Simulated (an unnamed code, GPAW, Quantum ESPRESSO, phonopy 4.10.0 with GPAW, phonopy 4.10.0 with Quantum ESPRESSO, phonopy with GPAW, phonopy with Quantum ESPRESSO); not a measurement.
**K3HSe (Pm-3m): converging finite-displacement phonons**

Aim: how the phonons of K3HSe (Pm-3m) from displaced cells move with one setting.

Program: Quantum ESPRESSO 7.5. Level of theory: DFT LDA, scalar-relativistic, plane waves, JTH PAW pseudopotentials (first level). Results are calculated unless marked as measured.

Most raw output is cut from this account.

The structure was built from a prototype and need not be the compound's stable phase.

### Step 1. Starting point

Symmetry: Pm-3m, No. 221, cubic system. Conventional cell: a = 6.384 Å, b = 6.384 Å, c = 6.384 Å, α = 90.00°, β = 90.00°, γ = 90.00°. Nearest to H lie 12 K at 4.51 Å. Nearest to Se lie 6 K at 3.19 Å. Nearest to K lie 2 Se at 3.19 Å. Farther neighbours and most contacts between anions are not listed.

Structure file:

```cif
data_structure
_symmetry_space_group_name_H-M 'Pm-3m'
_symmetry_Int_Tables_number 221
_cell_length_a 6.3840
_cell_length_b 6.3840
_cell_length_c 6.3840
_cell_angle_alpha 90.000
_cell_angle_beta 90.000
_cell_angle_gamma 90.000
_cell_volume 260.18
loop_
_atom_site_label
_atom_site_type_symbol
_atom_site_symmetry_multiplicity
_atom_site_Wyckoff_symbol
_atom_site_fract_x
_atom_site_fract_y
_atom_site_fract_z
_atom_site_occupancy
H1 H 1 a 0.00000 0.00000 0.00000 1
Se1 Se 1 b 0.50000 0.50000 0.50000 1
K1 K 3 c 0.50000 0.50000 0.00000 1
```

### Step 2. A first look

A cheap run with smearing and empty bands tells whether the crystal has a gap, which sets the smearing width and the k meshes later on.

This step: DFT LDA, scalar-relativistic, plane waves, PAW; PAW set soft_1 (unnamed code).

File input.yaml:

```yaml
crystal:
  lattice:
    - [6.384, 0.0, 0.0]
    - [0.0, 6.384, 0.0]
    - [0.0, 0.0, 6.384]
  atoms:
    - { symbol: H, position: [0.0, 0.0, 0.0] }
    - { symbol: Se, position: [0.5, 0.5, 0.5] }
    - { symbol: K, position: [0.5, 0.5, 0.0] }
    - { symbol: K, position: [0.5, 0.0, 0.5] }
    - { symbol: K, position: [0.0, 0.5, 0.5] }
kpoints:
  mp_grid: { grid: [4, 4, 4] }
hamiltonian:
  xc: lda
  pseudopotentials: { kind: paw, paw: { folder: soft_1 }, xc_functional: pbe }
scf:
  occupations: { method: gaussian, width: 0.1 }
output:
  forces: true
  stress: true
  eigenvalues: true
```

On the command line:

```console
> dft run input.yaml --threads 4 --pin off --max-ram 9216MiB --backend cpu --events-out ev --progress --plain --runs-dir out
```

Wall time 2.1 s (4 threads of Intel Xeon at 2.70GHz, shared host); peak memory 0.53 GiB.

Worked out from the results:

```
pressure          : -1.504 GPa
gap on the k-mesh : 1.594 eV
volume per atom   : 52.04 Å³
```

A gap of 1.6 eV opens on this mesh, so the crystal is taken as an insulator; the start stands at -1.5 GPa.

### Step 3. Relaxing the cell, Quantum ESPRESSO LDA

A level has its own equilibrium cell, which is sought here; levels that aren't relaxed below take the first one's cell. Plane waves with JTH PAW potentials: the basis doesn't move with the atoms and converges with the cutoff.

This step: DFT LDA, scalar-relativistic, plane waves, JTH PAW pseudopotentials (Quantum ESPRESSO 7.5).

File relax.py:

```python
import os
import numpy as np
from ase.io import read, write
from ase.calculators.espresso import Espresso, EspressoProfile
from ase.constraints import FixSymmetry
from ase.optimize import BFGS
from ase.filters import FrechetCellFilter

def calculator(label):
    return Espresso(profile=EspressoProfile(command='mpirun -n 4 pw.x -nk 4', pseudo_dir=os.path.abspath('pseudo')), directory=label,
                    pseudopotentials={'H': 'H.upf', 'Se': 'Se.upf', 'K': 'K.upf'}, kpts=(4, 4, 4),
                    input_data=dict(ecutwfc=54.0, ecutrho=270.0, occupations='smearing', smearing='gaussian', degauss=0.002, conv_thr=1e-10,
                                    mixing_beta=0.7, electron_maxstep=200, tprnfor=True, tstress=True, disk_io='none'))

atoms = read('POSCAR')
atoms.set_constraint(FixSymmetry(atoms, symprec=1e-3))
atoms.calc = calculator('relax')
opt = BFGS(FrechetCellFilter(atoms), trajectory='relax.traj')
if not opt.run(fmax=0.002, steps=80):
    raise RuntimeError('relaxation not converged')
print('cell', atoms.cell.cellpar().round(4), 'volume per atom', round(atoms.get_volume() / len(atoms), 4))
```

File POSCAR:

```
H  Se K 
 1.0000000000000000
     6.3840000000000003    0.0000000000000000    0.0000000000000000
     0.0000000000000000    6.3840000000000003    0.0000000000000000
     0.0000000000000000    0.0000000000000000    6.3840000000000003
 H   Se  K  
   1   1   3
Direct
  0.0000000000000000  0.0000000000000000  0.0000000000000000
  0.5000000000000000  0.5000000000000000  0.5000000000000000
  0.5000000000000000  0.5000000000000000  0.0000000000000000
  0.5000000000000000  0.0000000000000000  0.5000000000000000
  0.0000000000000000  0.5000000000000000  0.5000000000000000
```

On the command line:

```console
> python relax.py
```

The steps of the relaxation:

```csv
step,energy less that of the first step (eV),volume (Å³)
1,0.0000,260.18
2,-0.0098,259.11
3,-0.2022,229.81
4,-0.2196,216.74
5,-0.2207,219.26
6,-0.2207,219.12
```

```csv
"conventional cell, symmetrised",before,after,change
a (Å),6.384,6.029,-5.6 %
b (Å),6.384,6.029,-5.6 %
c (Å),6.384,6.029,-5.6 %
volume (Å³/atom),52.04,43.82,-15.8 %
```

The relaxed structure:

```cif
data_structure
_symmetry_space_group_name_H-M 'P 1'
_symmetry_Int_Tables_number 1
_cell_length_a 6.0288
_cell_length_b 6.0288
_cell_length_c 6.0288
_cell_angle_alpha 90.000
_cell_angle_beta 90.000
_cell_angle_gamma 90.000
_cell_volume 219.12
loop_
_atom_site_label
_atom_site_type_symbol
_atom_site_fract_x
_atom_site_fract_y
_atom_site_fract_z
_atom_site_occupancy
H1 H 0.00000 0.00000 0.00000 1
Se2 Se 0.50000 0.50000 0.50000 1
K3 K 0.50000 0.50000 0.00000 1
K4 K 0.50000 0.00000 0.50000 1
K5 K 0.00000 0.50000 0.50000 1
```

Numbers from this step:

| Quantity | Value |
| --- | --- |
| volume per atom | 43.82 Å³ |

The cutoff is raised for this step, since the stress converges more slowly than the forces and a low one would shrink the cell.

### Step 4. Displaced cells, Quantum ESPRESSO LDA (own cell)

At the zone centre all cells move alike, so single atoms of the unit cell are moved, by 0.02 Å along the few directions that symmetry leaves unlike. A plane-wave run of another program serves as the yardstick of the series.

File forces.py:

```python
import os
import numpy as np
from ase.io import read, write
from ase.calculators.espresso import Espresso, EspressoProfile
from glob import glob

def calculator(label):
    return Espresso(profile=EspressoProfile(command='mpirun -n 4 pw.x -nk 4', pseudo_dir=os.path.abspath('pseudo')), directory=label,
                    pseudopotentials={'H': 'H.upf', 'Se': 'Se.upf', 'K': 'K.upf'}, kpts=(4, 4, 4),
                    input_data=dict(ecutwfc=40.0, ecutrho=200.0, occupations='smearing', smearing='gaussian', degauss=0.002, conv_thr=1e-10,
                                    mixing_beta=0.7, electron_maxstep=200, tprnfor=True, tstress=False, disk_io='none'))

forces = []
for name in sorted(glob('POSCAR-*')):
    atoms = read(name, format='vasp')
    atoms.calc = calculator(name.replace('POSCAR', 'disp'))
    forces.append(atoms.get_forces())
    print(name, 'energy', round(atoms.get_potential_energy(), 6), 'eV  largest force', round(float(abs(forces[-1]).max()), 5), 'eV/A', flush=True)
np.save('forces.npy', np.array(forces))
```

File POSCAR:

```
H  Se K 
 1.0000000000000000
     6.0287534000000020    0.0000000000000000    0.0000000000000000
     0.0000000000000000    6.0287534000000020    0.0000000000000000
     0.0000000000000000    0.0000000000000000    6.0287534000000020
 H   Se  K  
   1   1   3
Direct
  0.0000000000000000  0.0000000000000000  0.0000000000000000
  0.5000000000000000  0.5000000000000000  0.5000000000000000
  0.5000000000000000  0.5000000000000000  0.0000000000000000
  0.5000000000000000  0.0000000000000000  0.5000000000000000
  0.0000000000000000  0.5000000000000000  0.5000000000000000
```

File displace.py:

```python
import phonopy
from phonopy.interface.calculator import read_crystal_structure, write_supercells_with_displacements

cell, info = read_crystal_structure('POSCAR', interface_mode='vasp')
ph = phonopy.Phonopy(cell, supercell_matrix=[1, 1, 1], primitive_matrix='P')
ph.generate_displacements(distance=0.02)
write_supercells_with_displacements('vasp', ph.supercell, ph.supercells_with_displacements)
ph.save('phonopy_disp.yaml')
print(len(ph.supercells_with_displacements), 'displaced supercells of', len(ph.supercell), 'atoms')
```

On the command line:

```console
> python displace.py
> python forces.py
```

The largest force components lie between 0.0068 and 0.081 eV/Å. The forces are taken at 40 Ry, well under the cutoff of the relaxation, so they carry a larger basis error.

### Step 5. From forces to phonons, Quantum ESPRESSO LDA (own cell)

Forces over shifts give the constants, symmetry fills in the rest, and the drift of the forces is removed so that the acoustic modes vanish at Γ.

File phonons.py:

```python
import numpy as np
import phonopy

ph = phonopy.load('phonopy_disp.yaml', produce_fc=False, is_nac=False)
f = np.load('forces.npy')
ph.forces = f - f.mean(axis=1, keepdims=True)
ph.produce_force_constants()
ph.symmetrize_force_constants()
ph.run_qpoints([[0, 0, 0]])
print('THz', np.round(ph.qpoints.frequencies[0], 3))
ph.set_irreps([0, 0, 0], degeneracy_tolerance=0.05)
ph.show_irreps()
```

On the command line:

```console
> python phonons.py
```

Numbers from this step:

```yaml
highest_optical_zone_centre_mode_no_lo_to_term: 211.3 cm⁻¹
lowest_optical_zone_centre_mode: -259.4 cm⁻¹
```

No LO-TO term; unit eigenvectors of the mass-weighted matrix. Modes at Γ, with each element's share of the kinetic energy (negative means imaginary):

```csv
mode,frequency (cm⁻¹),symmetry,H %,Se %,K %
1,-259.4,T1u,90,1,9
2,-259.4,T1u,90,1,9
3,-259.4,T1u,90,1,9
4,-35.4,T2u,0,0,100
5,-35.4,T2u,0,0,100
6,-35.4,T2u,0,0,100
7,0.0,T1u,1,40,59
8,0.0,T1u,1,40,59
9,0.0,T1u,1,40,59
10,101.5,T1u,10,33,57
11,101.5,T1u,10,33,57
12,101.5,T1u,10,33,57
13,211.3,T1u,0,25,74
14,211.3,T1u,0,25,74
15,211.3,T1u,0,25,74
```

Displacements in mode 2 (-259.4 cm⁻¹), the largest set to 1:
```
H1   0.00 -0.01  1.00
Se2  0.00  0.00  0.01
K3   0.00  0.00  0.02
K4   0.00  0.00 -0.03
K5   0.00  0.00 -0.03
```

Displacements in mode 15 (211.3 cm⁻¹), the largest set to 1:
```
H1   0.02  0.14 -0.34
Se2  0.02  0.17 -0.41
K3   0.00  0.03  1.00
K4   0.00 -0.41 -0.08
K5  -0.05  0.03 -0.08
```

The lowest optical mode at Γ is imaginary, 259i cm⁻¹.

### Step 6. Displaced cells, shift 0.02 Å

A small shift can drown in the noise of the forces and a large one picks up anharmonic terms, so the shift is scanned. Plane waves don't move with the atoms and converge with the cutoff; the PAW setups add fixed atomic parts.

This step: DFT LDA, scalar-relativistic, plane waves, GPAW PAW setups (GPAW 26.7.0).

File forces.py:

```python
import os
import numpy as np
from ase.io import read, write
from gpaw import GPAW, PW, FermiDirac
from glob import glob
from ase.parallel import parprint, world

def calculator(label):
    return GPAW(mode=PW(650), xc='LDA', kpts={'size': (4, 4, 4), 'gamma': True}, occupations=FermiDirac(0.01),
                convergence={'forces': 1e-4, 'density': 1e-7}, maxiter=200, txt=label + '.txt')

forces = []
for name in sorted(glob('POSCAR-*')):
    atoms = read(name, format='vasp')
    atoms.calc = calculator(name.replace('POSCAR', 'disp'))
    forces.append(atoms.get_forces())
    parprint(name, 'energy', round(atoms.get_potential_energy(), 6), 'eV  largest force', round(float(abs(forces[-1]).max()), 5), 'eV/A', flush=True)
if world.rank == 0:
    np.save('forces.npy', np.array(forces))
```

POSCAR is that of step 4.

displace.py is that of step 4.

On the command line:

```console
> python displace.py
> mpirun -n 4 gpaw python forces.py
```

The largest force components lie between 0.0068 and 0.080 eV/Å.

### Step 7. From forces to phonons, shift 0.02 Å

phonons.py is that of step 5.

On the command line:

```console
> python phonons.py
```

The highest optical mode goes from 211.3 cm⁻¹ in the first run to 209.7 cm⁻¹ in the same cell.

### Step 8. Side by side: Quantum ESPRESSO LDA JTH PAW 40 (own cell) and GPAW LDA 650, shift 0.02 A

Modes are matched by rank at each shared wavevector, so modes of unlike symmetry can be paired where their order differs.

Numbers from this step:

```yaml
root_mean_square_difference: 0.96 cm⁻¹
largest_difference: 1.6 cm⁻¹
```

Mode numbers are those of the first run; the acoustic modes at Γ are left out. Frequencies side by side, by row:

```csv
q (reciprocal lattice),mode,Quantum ESPRESSO LDA JTH PAW 40 (own cell) (cm⁻¹),"GPAW LDA 650, shift 0.02 A (cm⁻¹)"
0 0 0,1,-259.4,-259.1
0 0 0,2,-259.4,-259.1
0 0 0,3,-259.4,-259.1
0 0 0,4,-35.43,-34.56
0 0 0,5,-35.43,-34.56
0 0 0,6,-35.43,-34.56
0 0 0,10,101.5,102
0 0 0,11,101.5,102
0 0 0,12,101.5,102
0 0 0,13,211.3,209.7
0 0 0,14,211.3,209.7
0 0 0,15,211.3,209.7
```

The largest difference on the solved modes is 1.60 cm⁻¹, 0.62 % of the first level's largest frequency in size.

### Step 9. Forces on displaced atoms, shift 0.001 Å

forces.py is that of step 6.

POSCAR is that of step 6.

displace.py: that of step 6 with these lines changed.

```diff
@@ -5,3 +5,3 @@
 ph = phonopy.Phonopy(cell, supercell_matrix=[1, 1, 1], primitive_matrix='P')
-ph.generate_displacements(distance=0.02)
+ph.generate_displacements(distance=0.001)
 write_supercells_with_displacements('vasp', ph.supercell, ph.supercells_with_displacements)
```

On the command line:

```console
> python displace.py
> mpirun -n 4 gpaw python forces.py
```

The largest force components lie between 3.4e-4 and 0.0040 eV/Å; forces this small want a tight SCF.

### Step 10. From forces to phonons, shift 0.001 Å

phonons.py is that of step 7.

On the command line:

```console
> python phonons.py
```

The highest optical mode goes from 211.3 cm⁻¹ in the first run to 209.7 cm⁻¹ in the same cell.

### Step 11. Side by side: Quantum ESPRESSO LDA JTH PAW 40 (own cell) and GPAW LDA 650, shift 0.001 A

Modes are paired by rank here, not by symmetry.

Worked out from the results:

| Quantity | Value |
| --- | --- |
| root-mean-square difference | 0.99 cm⁻¹ |
| largest difference | 1.65 cm⁻¹ |

Mode numbers are those of the first run; the acoustic modes at Γ are left out. Frequencies side by side, by row:

```csv
q (reciprocal lattice),mode,Quantum ESPRESSO LDA JTH PAW 40 (own cell) (cm⁻¹),"GPAW LDA 650, shift 0.001 A (cm⁻¹)"
0 0 0,1,-259.4,-259.1
0 0 0,2,-259.4,-259.1
0 0 0,3,-259.4,-259.1
0 0 0,4,-35.43,-34.51
0 0 0,5,-35.43,-34.51
0 0 0,6,-35.43,-34.51
0 0 0,10,101.5,102
0 0 0,11,101.5,102
0 0 0,12,101.5,102
0 0 0,13,211.3,209.7
0 0 0,14,211.3,209.7
0 0 0,15,211.3,209.7
```

The largest difference on the solved modes is 1.65 cm⁻¹, 0.64 % of the first level's largest frequency in size.

### Step 12. Displaced cells, shift 0.005 Å

forces.py is that of step 9.

POSCAR is that of step 9.

displace.py: that of step 9 with these lines changed.

```diff
@@ -5,3 +5,3 @@
 ph = phonopy.Phonopy(cell, supercell_matrix=[1, 1, 1], primitive_matrix='P')
-ph.generate_displacements(distance=0.001)
+ph.generate_displacements(distance=0.005)
 write_supercells_with_displacements('vasp', ph.supercell, ph.supercells_with_displacements)
```

On the command line:

```console
> python displace.py
> mpirun -n 4 gpaw python forces.py
```

The largest force components lie between 0.0017 and 0.020 eV/Å; forces this small want a tight SCF.

### Step 13. From forces to phonons, shift 0.005 Å

phonons.py is that of step 10.

On the command line:

```console
> python phonons.py
```

The highest optical mode goes from 211.3 cm⁻¹ in the first run to 209.7 cm⁻¹ in the same cell.

### Step 14. Side by side: Quantum ESPRESSO LDA JTH PAW 40 (own cell) and GPAW LDA 650, shift 0.005 A

Mode numbers are those of the first run; the acoustic modes at Γ are left out. Frequencies side by side, by row:

```csv
q (reciprocal lattice),mode,Quantum ESPRESSO LDA JTH PAW 40 (own cell) (cm⁻¹),"GPAW LDA 650, shift 0.005 A (cm⁻¹)"
0 0 0,1,-259.4,-259.1
0 0 0,2,-259.4,-259.1
0 0 0,3,-259.4,-259.1
0 0 0,4,-35.43,-34.52
0 0 0,5,-35.43,-34.52
0 0 0,6,-35.43,-34.52
0 0 0,10,101.5,102
0 0 0,11,101.5,102
0 0 0,12,101.5,102
0 0 0,13,211.3,209.7
0 0 0,14,211.3,209.7
0 0 0,15,211.3,209.7
```

The largest difference on the solved modes is 1.65 cm⁻¹, 0.64 % of the first level's largest frequency in size.

### Step 15. Displaced cells, shift 0.05 Å

forces.py is that of step 12.

POSCAR is that of step 12.

displace.py: that of step 12 with these lines changed.

```diff
@@ -5,3 +5,3 @@
 ph = phonopy.Phonopy(cell, supercell_matrix=[1, 1, 1], primitive_matrix='P')
-ph.generate_displacements(distance=0.005)
+ph.generate_displacements(distance=0.05)
 write_supercells_with_displacements('vasp', ph.supercell, ph.supercells_with_displacements)
```

On the command line:

```console
> python displace.py
> mpirun -n 4 gpaw python forces.py
```

The largest force components lie between 0.017 and 0.20 eV/Å.

### Step 16. Force constants by phonopy, shift 0.05 Å

phonons.py is that of step 13.

On the command line:

```console
> python phonons.py
```

The highest optical mode goes from 211.3 cm⁻¹ in the first run to 209.9 cm⁻¹ in the same cell.

### Step 17. Side by side: Quantum ESPRESSO LDA JTH PAW 40 (own cell) and GPAW LDA 650, shift 0.05 A

Numbers from this step:

```
root-mean-square difference : 0.83 cm⁻¹
largest difference          : 1.37 cm⁻¹
```

Mode numbers are those of the first run; the acoustic modes at Γ are left out. Frequencies side by side, by row:

```csv
q (reciprocal lattice),mode,Quantum ESPRESSO LDA JTH PAW 40 (own cell) (cm⁻¹),"GPAW LDA 650, shift 0.05 A (cm⁻¹)"
0 0 0,1,-259.4,-259
0 0 0,2,-259.4,-259
0 0 0,3,-259.4,-259
0 0 0,4,-35.43,-34.82
0 0 0,5,-35.43,-34.82
0 0 0,6,-35.43,-34.82
0 0 0,10,101.5,102.1
0 0 0,11,101.5,102.1
0 0 0,12,101.5,102.1
0 0 0,13,211.3,209.9
0 0 0,14,211.3,209.9
0 0 0,15,211.3,209.9
```

The largest difference on the solved modes is 1.37 cm⁻¹, 0.53 % of the first level's largest frequency in size.

### Step 18. Forces on displaced atoms, shift 0.1 Å

forces.py is that of step 15.

POSCAR is that of step 15.

displace.py: that of step 15 with these lines changed.

```diff
@@ -5,3 +5,3 @@
 ph = phonopy.Phonopy(cell, supercell_matrix=[1, 1, 1], primitive_matrix='P')
-ph.generate_displacements(distance=0.05)
+ph.generate_displacements(distance=0.1)
 write_supercells_with_displacements('vasp', ph.supercell, ph.supercells_with_displacements)
```

On the command line:

```console
> python displace.py
> mpirun -n 4 gpaw python forces.py
```

The largest force components lie between 0.034 and 0.41 eV/Å.

### Step 19. From forces to phonons, shift 0.1 Å

phonons.py is that of step 16.

On the command line:

```console
> python phonons.py
```

The highest optical mode goes from 211.3 cm⁻¹ in the first run to 210.8 cm⁻¹ in the same cell.

### Step 20. Side by side: Quantum ESPRESSO LDA JTH PAW 40 (own cell) and GPAW LDA 650, shift 0.1 A

Worked out from the results:

```yaml
root_mean_square_difference: 0.6 cm⁻¹
largest_difference: 0.86 cm⁻¹
```

(Continued in part 2 of 2.)

[Host names and launcher messages were left out of these logs when they were recorded.]

[Logs are printed without paths, hosts, clocks, repeated set-up lines and the standing remarks that a program may print on its own settings, such as how far it seeks lower states.]

[Hosts, paths, dates, database ids (printed as entryN), source tags and the programs' standing remarks are cut or masked in the printed files.]
